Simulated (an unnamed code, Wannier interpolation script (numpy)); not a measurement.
# Spin Hall response of 1T PtTe2 monolayer

Wanted: a Wannier model of 1T PtTe2 monolayer with spin–orbit coupling and its spin Hall conductivity.

Program: the unnamed code. Level of theory: PBE, plane waves, spinors with spin–orbit coupling; Wannier interpolation. Results are calculated unless marked as measured.

## 1. The structure

The cell holds 3 atoms: 1 Pt and 2 Te. Cell: a = 3.759 Å, b = 3.759 Å, c = 16.160 Å, α = 90.0°, β = 90.0°, γ = 120.0°. own sheet built from covalent radii, 13 A of vacuum; start for a relaxation. Vacuum lies along c.

 

## 2. Coarse relaxation

The built sheet is only a guess, so atoms and in-plane cell are relaxed first, cheaply: no spin–orbit coupling and a coarse mesh. The height of the cell is held.

Input file input.yaml:

```yaml
crystal:
  lattice:
    - [3.75928, 0.0, 0.0]
    - [-1.87964, 3.255632, 0.0]
    - [0.0, 0.0, 16.16]
  atoms:
    - { symbol: Pt, position: [0.0, 0.0, 0.5] }
    - { symbol: Te, position: [0.33333333, 0.66666667, 0.59783434] }
    - { symbol: Te, position: [0.66666667, 0.33333333, 0.40216566] }
kpoints:
  mp_grid: { grid: [5, 5, 1] }
scf:
  occupations: { method: fermi_dirac, width: 0.05 }
  max_iter: 100
  lower_state_search: "off"
hamiltonian:
  xc: pbe
  pseudopotentials: { kind: paw, paw: { folder: soft_1 } }
relax:
  adjacent_minimum: "off"
  f_tol: 0.05
  max_steps: 40
  cell: { fix: [c, alpha, beta] }
```

Launch:

```sh
$ dft run input.yaml --threads 4 --pin off --max-ram 10240MiB --backend cpu --events-out ev --progress --plain --runs-dir out
```

Numbers of over 12 decimals in the logs are rounded to 6 here.

What it wrote:

```text
Engine: dft, aarch64-unknown-linux-gnu
Pseudopotentials: kind: paw
Pseudopotential: Pt, paw, valence charge 18, recommended cutoff 420 eV (normal), soft_1/Pt.paw
Pseudopotential: Te, paw, valence charge 16, recommended cutoff 420 eV (normal), soft_1/Te.paw
Functional definition: PBE
  parameter kappa = 0.804
  parameter beta = 0.066725
  exchange = pbe_x(kappa = kappa, mu = beta*pi^2/3)
[...]
F+E_penalty+E_count = -26485.85305477 eV   max|allowed force component| = 4.339e-2 eV/Å   (the final SCF, on the basis selected at the relaxed cell)
  cell:  # Å, volume = 226.6964 Å³
    - [4.024726, 0.0, 0]
    - [-2.012363, 3.485515, 0]
    - [0, 0, 16.16]
  atoms:
    - { symbol: Pt, position: [0, 0, 0.5] }
    - { symbol: Te, position: [0.333333, 0.666667, 0.586252] }
    - { symbol: Te, position: [0.666667, 0.333333, 0.413748] }
[key lines of the parts left out:]
SCF converged after 7 iterations
Free energy (F): -26485.853055 eV
Fermi energy:    1.438051 eV
P = ⅓ Tr σ = -0.0279 GPa (-0.279 kbar)
```

Elapsed: 7.5 s, on 4 threads of Arm Neoverse V1, shared host; peak memory 0.47 GiB; 14 s of CPU time.

Relaxation path:

| step | energy less that of the first step (eV) | largest force component (eV/Å) | pressure (GPa) | volume (Å³) |
| --- | --- | --- | --- | --- |
| 1 | 0.0000 | 0.2548 | 1.60 | 197.78 |
| 2 | -0.3051 | 0.0356 | 0.75 | 217.56 |
| 3 | -0.3285 | 0.1084 | -0.57 | 232.51 |
| 4 | -0.3383 | 0.1381 | 0.19 | 227.62 |
| 5 | -0.3399 | 0.0423 | -0.03 | 226.70 |
| 6* | -0.3424 | 0.0434 | -0.03 | 226.70 |

Relaxation steps marked * repeat the geometry before them on a plane-wave basis chosen anew for their cell, so energy and pressure can jump there.

Forces are held to the 12 operations that the run works with; a distortion that breaks them can't arise in this run.

| cell as run | before | after | change |
| --- | --- | --- | --- |
| a (Å) | 3.759 | 4.025 | +7.1 % |
| b (Å) | 3.759 | 4.025 | +7.1 % |

The atoms that moved most (Å, along periodic axes as changes of fractional coordinates times the final cell, across vacuum about the mean position):

| atom | dx | dy | dz | length |
| --- | --- | --- | --- | --- |
| Te3 | 0.000 | 0.000 | 0.187 | 0.187 |
| Te2 | 0.000 | 0.000 | -0.187 | 0.187 |

The relaxed structure:

```xyz
3
Lattice="4.0247 0.0000 0.0000 -2.0124 3.4855 0.0000 0.0000 0.0000 16.1600" Properties=species:S:1:pos:R:3
Pt    0.0000    0.0000    8.0800
Te    0.0000    2.3237    9.4738
Te    2.0124    1.1618    6.6862
```

## 3. Relaxation

A finer mesh and a tighter force limit carry the relaxation on; a new start also renews the basis for the changed cell.

input.yaml, the sections that differ from step 2:

```yaml
crystal:
  lattice:
    - [4.0247258603, 0.0, 0.0]
    - [-2.0123629302, 3.4855148383, 0.0]
    - [0.0, 0.0, 16.16]
  atoms:
    - { symbol: Pt, position: [0.0, 0.0, 0.5] }
    - { symbol: Te, position: [0.3333333333, 0.6666666667, 0.5862516748] }
    - { symbol: Te, position: [0.6666666667, 0.3333333333, 0.4137483252] }
kpoints:
  mp_grid: { grid: [7, 7, 1] }
relax:
  adjacent_minimum: "off"
  f_tol: 0.01
  max_steps: 60
  cell: { fix: [c, alpha, beta] }
# scf, hamiltonian: as in step 2
```

What it wrote:

```text
[...]
Crystal: 3 atoms, lattice volume = 226.696 Å³
Basis set: ecut = 420 eV, 4447 PW (Γ), exchange–correlation on 54×54×240 points (8 copies of the dense FFT grid, shifted against one another)
Bands: 30, of which v1, the nominal top of the filled ones, is band 25 counted from 1 (24 counted from 0)
Symmetry: 12 space group operations
[...]
k-points: 8 of 49
[...]
-0.000000       0.000000      -0.001663
  P = ⅓ Tr σ = -0.0048 GPa (-0.048 kbar)
--- Relaxed structure (3 steps of the walk, 2 accepted, 1 SCFs on fresh bases) ---
[...]
cell:  # Å, volume = 226.5869 Å³
    - [4.023754, 2.8860551188621565e-11, 0]
    - [-2.011877, 3.484673, 0]
    - [0, 0, 16.16]
  atoms:
    - { symbol: Pt, position: [0, 0, 0.500000] }
    - { symbol: Te, position: [0.333333, 0.666667, 0.585971] }
    - { symbol: Te, position: [0.666667, 0.333333, 0.414029] }
[key lines of the parts left out:]
SCF converged after 5 iterations
Free energy (F): -26485.907412 eV
Fermi energy:    1.468905 eV
```

It took 3.8 s on 4 threads; peak memory 0.48 GiB; 13 s of CPU time.

Little changed from the start: no atom moved by 0.005 Å and no cell edge by 0.1 %.

The relaxations use PAW potentials, the runs below norm-conserving ones.

## 4. SCF on spinors

Without spin–orbit coupling the spin Hall conductivity of a non-magnetic crystal vanishes, so the run uses two-component states. It also sets the energy scale for the windows of the Wannier step. A path through the zone is solved too, as a test for the model.

Input file input.yaml:

```yaml
crystal:
  lattice:
    - [4.0237538138, 0.0, 0.0]
    - [-2.0118769069, 3.4846730213, 0.0]
    - [0.0, 0.0, 16.16]
  atoms:
    - { symbol: Pt, position: [0.0, 0.0, 0.5] }
    - { symbol: Te, position: [0.3333333333, 0.6666666667, 0.585971427] }
    - { symbol: Te, position: [0.6666666667, 0.3333333333, 0.414028573] }
kpoints:
  mp_grid: { grid: [6, 6, 1] }
  band_path:
    path:
      - [0.0, 0.0, 0.0]
      - [0.5, 0.0, 0.0]
      - [0.3333333333, 0.3333333333, 0.0]
      - [0.0, 0.0, 0.0]
    npoints: 15
scf:
  occupations: { method: fermi_dirac, width: 0.05 }
  n_extra_bands: 8
  max_iter: 120
  lower_state_search: "off"
hamiltonian:
  xc: pbe
  pseudopotentials: { kind: nc_fr }
magnetization:
  noncollinear: true
  spin_orbit: true
basis:
  ecutwfc: 910.0
output:
  write_bands: true
  eigenvalues: true
checkpoint:
  write: ck
```

What it wrote:

```text
Warning: basis.ecutwfc = 910 eV is below the records' recommended 1142.878222 eV, and the density's cutoff is lower with it unless basis.ecutrho_ratio is high enough to keep the records' density cutoff: compare with a run at a higher cutoff
[...]
non-collinear run that drives no moment, with spin-orbit: no starting moment large enough to seed its density (crystal.atoms[].spin), no starting occupations that ask for one, no magnetisation constraint and no magnetic field, so the semilocal B_xc is pinned to zero
Crystal: 3 atoms, lattice volume = 226.587 Å³
Basis set: ecut = 910 eV, 14107 PW (Γ)
Bands: 58, of which v1, the nominal top of the filled ones, is band 50 counted from 1 (49 counted from 0)
Symmetry: 12 space group operations + 12 with time reversal
[...]
k-points: 7 of 36
Projection manifold: j_resolved (fully-relativistic pseudo-atomic orbitals)
[...]
SCF iter   1: F=—  HF=-9260.811294 eV  |F-HF|=—  |Δ(HF+E_count)|=         —  Δρ=3.63e-2  dr2=2.53e0  dr2_m=0.00e0 (ungated)  ethr=3.10e-3  |M|=0.00e0 ∫|m|=0.00e0 μB  |m|>n=0.0e0 m-floor=0.0e0 τ_xc=0.0e0  β_m=0.30  ⟨swp⟩=14.4  Hψ=1239  notcnv=0
[...]
spin=Noncollinear: Resta preconditioning applied to the charge; magnetization (m_x, m_y, m_z) channels mix plain (no charge-response kernel on spin).
SCF iter   2: F=—  HF=-9260.416076 eV  |F-HF|=—  |Δ(HF+E_count)|=   3.95e-1  Δρ=1.58e-2  dr2=3.55e-1  dr2_m=0.00e0 (ungated)  ethr=3.10e-3  |M|=0.00e0 ∫|m|=0.00e0 μB  |m|>n=0.0e0 m-floor=0.0e0 τ_xc=0.0e0  β_m=0.33  ⟨swp⟩=3.0  Hψ=334  notcnv=0  defer=8
[...]
SCF iter   9: F=-9260.349639 eV  HF=-9260.349639 eV  |F-HF|=8.66e-9  |Δ(HF+E_count)|=   1.43e-7  Δρ=1.74e-6  dr2=9.76e-9  dr2_m=0.00e0 (ungated)  ethr=2.00e-10  |M|=0.00e0 ∫|m|=0.00e0 μB  |m|>n=0.0e0 m-floor=0.0e0 τ_xc=0.0e0  ⟨swp⟩=11.6  Hψ=809  notcnv=0
SCF 1 converged in 9 iterations: F = -9260.349639 eV  dr2 = 9.76e-9
NSCF: frozen V_eff on 46 k-points
SCF converged after 9 iterations
Magnetization: |M| = 0.0000 μB,  M = (+0.0000, +0.0000, +0.0000) μB
Absolute magnetization: 0.0000 μB (∫|m|)
  site 0: m = (+0.0000, +0.0000, +0.0000) μB, |m| = 0.0000 μB  (R = 1.12 Å)
  site 1: m = (+0.0000, +0.0000, +0.0000) μB, |m| = 0.0000 μB  (R = 1.12 Å)
  site 2: m = (+0.0000, +0.0000, +0.0000) μB, |m| = 0.0000 μB  (R = 1.12 Å)
Free energy (F): -9260.349639 eV
[...]
Internal energy: -9260.349302 eV  (E = F + TS)
E sigma→0 (E₀):  -9260.349471 eV
Entropy (-TS):   -0.000337 eV (-0.112 meV/atom)
Fermi energy:    1.792771 eV
[...]
--- Band table (eV; the first three rows and the last of 7) ---
  k-point 0: bands = [... 46 lower, 1.0674, 1.0674, 1.5527, 1.5527, 3.3605, 3.3605, 3.6088, 3.6088, ... 4 higher]
  k-point 1: bands = [... 46 lower, 0.8232, 0.8232, 1.1584, 1.1584, 2.1665, 2.1665, 3.2008, 3.2008, ... 4 higher]
  k-point 2: bands = [... 46 lower, -0.2780, -0.2780, 0.4389, 0.4389, 2.3569, 2.3569, 3.1721, 3.1721, ... 4 higher]
  k-point 6: bands = [... 46 lower, -0.4390, -0.4390, -0.3672, -0.3672, 2.2051, 2.2051, 2.2949, 2.2949, ... 4 higher]
```

It took 96 s on 4 threads; peak memory 3 GiB.

This step gave:

| Property | Result |
| --- | --- |
| Fermi energy | 1.793 eV |
| gap, the smaller of mesh and path | 0.384 eV |

The run, held to time reversal, converged; its Fermi energy lies at 1.79 eV on this program's zero.

The cutoff lies under the one recommended for these potentials, to save time; total energies need not be converged at it.

## 5. Topological invariants

The run restarts from the converged density, follows the filled states over planes of the zone, and reads parities where the symmetry of the state allows it.

input.yaml, the sections that differ from step 4:

```yaml
kpoints:
  mp_grid: { grid: [6, 6, 1] }
checkpoint:
  read: ck
output:
  topological_invariants: true
# crystal, scf, hamiltonian, magnetization, basis: as in step 4
```

What it wrote:

```text
[...]
Crystal: 3 atoms, lattice volume = 226.587 Å³
Basis set: ecut = 910 eV, 14107 PW (Γ)
Bands: 58, of which v1, the nominal top of the filled ones, is band 50 counted from 1 (49 counted from 0)
Symmetry: 12 space group operations + 12 with time reversal
[...]
k-points: 7 of 36
[...]
--- Topological invariants of the lowest 50 bands, as many as the electrons (of this functional, at the state reached) ---
  two sampled axes: the sheet's index is ν = 0
  bands 50 and 51 are separated throughout the plane, as estimated from the states at the SCF's k-points
  smallest direct gap kept (no minimum is searched for): 0.8482 eV, known to 1.5e-3 eV, at k = (0.2083, 0.7917, 0.0000) in reciprocal vectors
  plane       ν
  k3 = 0      0
[key lines of the parts left out:]
Converged-ψ floor refinement (derivative, response, wavefunction or occupation consumer): ⟨swp⟩=7.3  Hψ=1776  notcnv=0
SCF converged after 3 iterations
Magnetization: |M| = 0.0000 μB,  M = (+0.0000, +0.0000, +0.0000) μB
Free energy (F): -9260.349639 eV
Fermi energy:    1.792752 eV
```

Elapsed: 73 s, on 4 threads; peak memory 2.2 GiB; 4.5 min of CPU time.

Planes of the zone:

| normal | place | result |
| --- | --- | --- |
| b3 | centre | ν = 0 |

Odd-parity filled bands at the time-reversal-invariant points:

| k | odd bands |
| --- | --- |
| (0.0, 0.0, 0.0) | 24 |
| (0.0, 0.5, 0.0) | 24 |
| (0.5, 0.0, 0.0) | 24 |
| (0.5, 0.5, 0.0) | 24 |

The Z₂ index is 0: no edge states are protected by time reversal.

## 6. Wannier functions

Hall sums need up to millions of k-points, far too many to solve directly. Wannier functions carry the Hamiltonian from a coarse mesh to any point. States in the frozen window are kept exactly on the mesh, and the wide outer window gives the s and p orbitals states to project on.

Trial orbitals: Pt 6s, Pt 5d, Te 5s and Te 5p (28 spinor functions). The windows are counted from 1.74 eV, midway between the highest filled and the lowest empty state of the run before: outer to 10.0 eV above it, frozen to 2.2 eV.

input.yaml, the sections that differ from step 5:

```yaml
checkpoint:
  read: ck
  post_process_only: true
output:
  wannier:
    kmesh: [4, 4, 1]
    projections:
      - { species: Pt, l: s, shell: 6 }
      - { species: Pt, l: d, shell: 5 }
      - { species: Te, l: s, shell: 5 }
      - { species: Te, l: p, shell: 5 }
    seedname: w
    disentanglement:
      window: [-11.76, 11.74]
      frozen_window: [-11.76, 3.98]
      conv_tol: 1.0e-07
      mix: 1.0
    minimise: true
    stability_check: false
    conv_tol: 1.0e-05
    max_iter: 1500
    write_tb: true
# crystal, kpoints, scf, hamiltonian, magnetization, basis: as in step 5
```

What it wrote:

```text
[...]
Crystal: 3 atoms, lattice volume = 226.587 Å³
Basis set: ecut = 910 eV, 14107 PW (Γ)
Bands: 58, of which v1, the nominal top of the filled ones, is band 50 counted from 1 (49 counted from 0)
Symmetry: 12 space group operations + 12 with time reversal
[...]
k-points: 7 of 36
Projection manifold: j_resolved (fully-relativistic pseudo-atomic orbitals)
[...]
SCF 1: post-processed at a frozen density
[...]
WARN: eigensolver did not converge (k=0): 3 band(s) unlocked after 20 sweeps at ethr=4.59e-12 eV (storage-precision floor; scheduled 1.00e-12 eV) (lowest unlocked band 55, counted from 0; max residual 2.54e-4 eV among the unlocked bands, 2.54e-4 eV over every band; other slots of this pass that fall short are told together in one closing line; warning suppressed until the next SCF loop or pass starts)
WARN: eigensolver did not converge in 7 slots of this pass, the one above among them; of largest residual over every band (k=3): 2 band(s) unlocked (lowest unlocked band 56, counted from 0; max residual 1.49e-3 eV among the unlocked bands, 1.49e-3 eV over every band); of lowest unlocked band (k=0): band 55
the Wannier pass solved 7 of the 16 points of its mesh, and has the states at the others by symmetry: states obtained by the crystal's operations at points that were solved too leave a residual of 4.90e-13 eV (read by the count's bands and the next), within 1.11e-5 eV
[...]
post-processed at a frozen density (a non-self-consistent diagonalisation pass)
Frozen density: held to its close (this run's Kohn–Sham map moves it by 1.006 times the closing residual that it is held to, a close tighter than 2.5e-8 e/Å³ being held as that figure; up to 4 times is held)
Magnetization: |M| = 0.0000 μB,  M = (+0.0000, +0.0000, +0.0000) μB
Absolute magnetization: 0.0000 μB (∫|m|)
  site 0: m = (+0.0000, +0.0000, +0.0000) μB, |m| = 0.0000 μB  (R = 1.12 Å)
  site 1: m = (+0.0000, +0.0000, +0.0000) μB, |m| = 0.0000 μB  (R = 1.12 Å)
  site 2: m = (+0.0000, +0.0000, +0.0000) μB, |m| = 0.0000 μB  (R = 1.12 Å)
Free energy (F): -9260.349639 eV
[...]
Internal energy: -9260.349302 eV  (E = F + TS)
E sigma→0 (E₀):  -9260.349471 eV
Entropy (-TS):   -0.000337 eV (-0.112 meV/atom)
Fermi energy:    1.792771 eV
[...]
--- Band table (eV; the first three rows and the last of 7) ---
  k-point 0: bands = [... 46 lower, 1.0674, 1.0674, 1.5527, 1.5527, 3.3605, 3.3605, 3.6088, 3.6088, ... 4 higher]
  k-point 1: bands = [... 46 lower, 0.8232, 0.8232, 1.1584, 1.1584, 2.1665, 2.1665, 3.2008, 3.2008, ... 4 higher]
  k-point 2: bands = [... 46 lower, -0.2780, -0.2780, 0.4389, 0.4389, 2.3569, 2.3569, 3.1721, 3.1721, ... 4 higher]
  k-point 6: bands = [... 46 lower, -0.4390, -0.4390, -0.3672, -0.3672, 2.2051, 2.2051, 2.2949, 2.2949, ... 4 higher]
Wannier search: line search 1 of at most 1500: gauge-dependent spread (as the search counts it) 13.0441229 Å², largest recent change 1.4e0 Å² against conv_tol 1.0e-5 Å², 0 stops escaped
[...]
WARN: <dir> 126 periodic images of 126 elements of H(R) lie 4.88e-4 to 1.95e-3 Å beyond their element's nearest image, near the 9.77e-4 Å window within which an element is shared among its images; whether they share it moves the interpolated H(k) by 7.0e-2 eV (Frobenius norm, root mean square over the Brillouin zone); at the model's own mesh points H(k) does not change
```

The job ended after 2.8 min (4 threads; peak memory 2.9 GiB).

This step gave:

```
gauge-invariant spread      : 38.84 Å²
total spread                : 46.56 Å²
line searches of the spread : 396
subspace iterations         : 21
```

The run warns that some states missed the solver's threshold; the test on the path below shows whether that reached the model.

[end of part 1 of 2]

[Logs and program files are shortened in this print: banners, set-up blocks, solver, clock and traceback lines can be left out without a mark of their own.]

[Logs are printed without paths, hosts, clocks, repeated set-up lines and the standing remarks that a program may print on its own settings, such as how far it seeks lower states.]

[Hosts, paths, dates, database ids (printed as entryN), source tags and the programs' standing remarks are cut or masked in the printed files.]

[Where a cell is said to come from a database of computed structures, the database is the Materials Project.]

[Lattice constants of own cells that a recipe calls measured were typed without a cited source.]
